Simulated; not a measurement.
# Charge state +1 of As_Si in SiC (F-43m), part 2 of 2

One charge state (+1) of a substitutional impurity in SiC (F-43m), run in a cell of 54 host atoms with 1 Si taken out and 1 As put in.

Plane-wave PAW DFT, r2SCAN, HSE06 and PBE0; relaxation and single points of a defect supercell at fixed charge in a uniform background.

So far. Step 4 (Levels and charges at this geometry): Under HSE06 at the first k-point of a 2×2×2 shifted mesh, the highest filled state is spin up, spread over 48 of 54 atoms, and the lowest empty one, 2.95 eV below it, is spin down, spread over 39 of 54 atoms.

In doubt: the hybrid run may have settled on a false gap or state, so the values of those runs are not to be relied on.

## 4. Levels and charges at this geometry (continued)

Valence density in the ac plane at fractional y = 0.667, through the centre, with atoms of Si and As within 0.45 Å of it. It is the smooth field of the valence electrons, not physical close to the nuclei.

Ten steps, logarithmic in the rise over the least value, from '_' (0 e/Å³) to '@' (30 e/Å³), each cell a mean:
```
____....____....______..______..________..______..__
......__________........________..........________..
..::::..________....::....________..::::..__________
..::::::..______....::::....______..::::::..________
..::::::::..........::::::....____..::::::::....__..
..::::::::::::::::::::::::::::......::::::::::......
..::::::::::--**##++::::::::::..__....::::::::::..__
__..........--##@@@@++::........______............__
____....____..==%%@@**::..____..______....____....__
......________..--++==::..______..........________..
..::::..________..::::::..________..::::..__________
..::::::..______....::::..________..::::::..________
..::::::::..____....::::::....____..::::::::....__..
..::::::::::........::::::::::......::::::::::......
..::::::::::::..__..::::::::::..__....::::::::::..__
__..............____............______............__
____....____....______..______..______....______..__
......__________........__________........________..
..::::..________..::::....________..::::..__________
..::::::..______....::::....______..::::::..________
..::::::::..____....::::::....____..::::::::....__..
..::::::::::......::::::::::::......::::::::::......
..::::::::::::..__..::::::::::..__....::::::::::..__
__..............____............______............__
```
Columns run along a (9.2 Å), rows up along c (9.2 Å). Atoms in or near the plane, at fractional coordinates: Si at (0.00, 0.00), Si at (0.00, 0.33), Si at (0.00, 0.67), Si at (0.33, 0.00), Si at (0.33, 0.33), As at (0.33, 0.67), Si at (0.67, 0.00), Si at (0.67, 0.33), Si at (0.67, 0.67).

Electrostatic potential energy in the ac plane at fractional y = 0.667, through the centre, with atoms of Si and As within 0.45 Å of it. With pseudopotentials it is smooth inside the atoms' cores, unlike the true potential.

Ten even steps from '0' (-25 eV) to '9' (11 eV), each cell a mean:
```
30279972130489960220699840
10379997311589996201699985
76789999876799999866899999
98889999998899999988899999
97568877887579988986589888
67657744567558742477568633
14778648865778710126788500
51489858996689821622799604
41279965998489961320599841
10279996565479996201589984
76689999765689999866799998
98789999987789999987899999
98668988887579988886589888
57657853367558743477568633
13778720115778710126788501
61489841541799821622799613
41279972230489961320599840
10279997300489996201589984
76789999876799999866799999
98889999998899999987899999
98568988897579988986589888
57657852367558742477568632
03778720115778710026788501
61489841640699822722899604
```
Columns run along a (9.2 Å; values clipped at the 3rd and 97th percentile), rows up along c (9.2 Å). Atoms in or near the plane, at fractional coordinates: Si at (0.00, 0.00), Si at (0.00, 0.33), Si at (0.00, 0.67), Si at (0.33, 0.00), Si at (0.33, 0.33), As at (0.33, 0.67), Si at (0.67, 0.00), Si at (0.67, 0.33), Si at (0.67, 0.67).

## 5. Single point on the relaxed structure, PBE0

PBE0 on the same structure is run to see how far the result rests on the functional.

The input, qp1_M2.hyb2/input.yaml:

```yaml
crystal:
  checkpoint: "../qp1_M2.hrelax.run"
  host: checkpoint
total_charge: 1
basis:
  ecutwfc: 420
  xc_grid: 2
hamiltonian:
  xc: pbe0
  pseudopotentials: { kind: paw, paw: { folder: soft_1 } }
kpoints:
  mp_grid: { grid: [2, 2, 2], shift: [0.5, 0.5, 0.5] }
magnetization:
  spin_polarized: true
  initial_magnetization: 2
  spin_locking: { lock_magnetization: hard }
scf:
  occupations: { method: fixed }
  max_iter: 100
output:
  forces: true
  charged_corrections:
    epsilon: 7.06
    static_epsilon: 10.43
    defect_position: [0.333333, 0.666667, 0.666667]
  eigenvalues: true
checkpoint:
  read: "../qp1_M2.hrelax.run"
  write: "../qp1_M2.hyb2.run"
  compress: false
  write_wavefunctions: false
  write_every: 100000
```

Launch:

```sh
> dft run input.yaml --threads 8 --pin off --max-ram 18841MiB --backend cpu --events-out ev --progress --plain --runs-dir out
```

Run time: 5.8 min. Hardware: 8 threads of Arm Neoverse V2, shared host; peak memory 8.1 GiB; 44 min of CPU time.

Under PBE0 at a 2×2×2 shifted mesh the largest force component on this structure is 0.36 eV/Å, so it isn't at rest in these settings.

The largest moments in the atoms' spheres: C10 0.04, C38 0.04, C44 0.03, C40 0.03, C2 0.03, C16 0.03 μB.

## 6. Results

| Property | Result |
| --- | --- |
| charge | +1 |
| total moment | 2.00 μB, locked in the input |
| energy over the lowest state of this charge, uncorrected | 3.17 eV |
| energy gained in the first finished relaxation of this state as set up | 1.99 eV, from the randomly displaced start |
| largest displacement from the ideal sites (HSE06) | 0.04 Å, counted against the far atoms |
| neighbours of As35 (HSE06) | C 1.92, C 1.92, C 1.92, C 1.94, Si 3.07, Si 3.07, Si 3.07, Si 3.10, Si 3.10, Si 3.10, Si 3.10, Si 3.10, Si 3.10, Si 3.12 Å |
| move of As35 off its site | 0.02 Å |
| highest filled state at the first k-point | spin up, spread over 48 of 54 atoms |
| lowest empty state at the first k-point | 2.95 eV below it, spin down, spread over 39 of 54 atoms |
| largest moment in an atom's sphere | 0.04 μB on C10, 5.7 Å from the centre; 4 others come within a tenth of that |
| largest moment in an atom's sphere | 0.04 μB on C10, 5.7 Å from the centre; 2 others come within a tenth of that |

In words: At charge +1 the cell relaxes by 1.99 eV from its start (a figure that depends in part on that start) in its first finished relaxation; after the last one (HSE06) atoms stand up to 0.04 Å from the ideal sites; at the first k-point the highest filled state is spread over 48 of 54 atoms and the lowest empty one lies 2.95 eV below it. Another run of this charge, with another spin or start, lies 3.17 eV lower under PBE0 at a 2×2×2 shifted mesh, so this is not the ground state. The energy fell by 1.994 eV from the randomly displaced start; against the sites as typed, C30 ends farthest off, by 0.04 Å, once the mean shift is taken out. Under HSE06, first to last step the energy falls by 0.038 eV; the largest move, 0.019 Å, is that of As35. Under HSE06 at a 2×2×2 shifted mesh the largest force component on this structure is 0.36 eV/Å, so it isn't at rest in these settings. Under HSE06 the spin or a carrier reads as spread out; as far as it is, those hyperfine couplings shrink as the cell grows and aren't those of a centre alone. Limits: the structures are those of HSE06; force components of up to 0.36 eV/Å remain in a run at the final settings.

[Logs are printed without paths, hosts, clocks, repeated set-up lines and the standing remarks that a program may print on its own settings, such as how far it seeks lower states.]

[Hosts, paths, dates, database ids (printed as entryN), source tags and the programs' standing remarks are cut or masked in the printed files.]

[A defect's name tells the site on which it was built; relaxed atoms can leave that site.]

[For some hosts the program warned that the k-mesh of the response run may be too coarse for force constants and the static dielectric constant; such warnings are not shown here.]
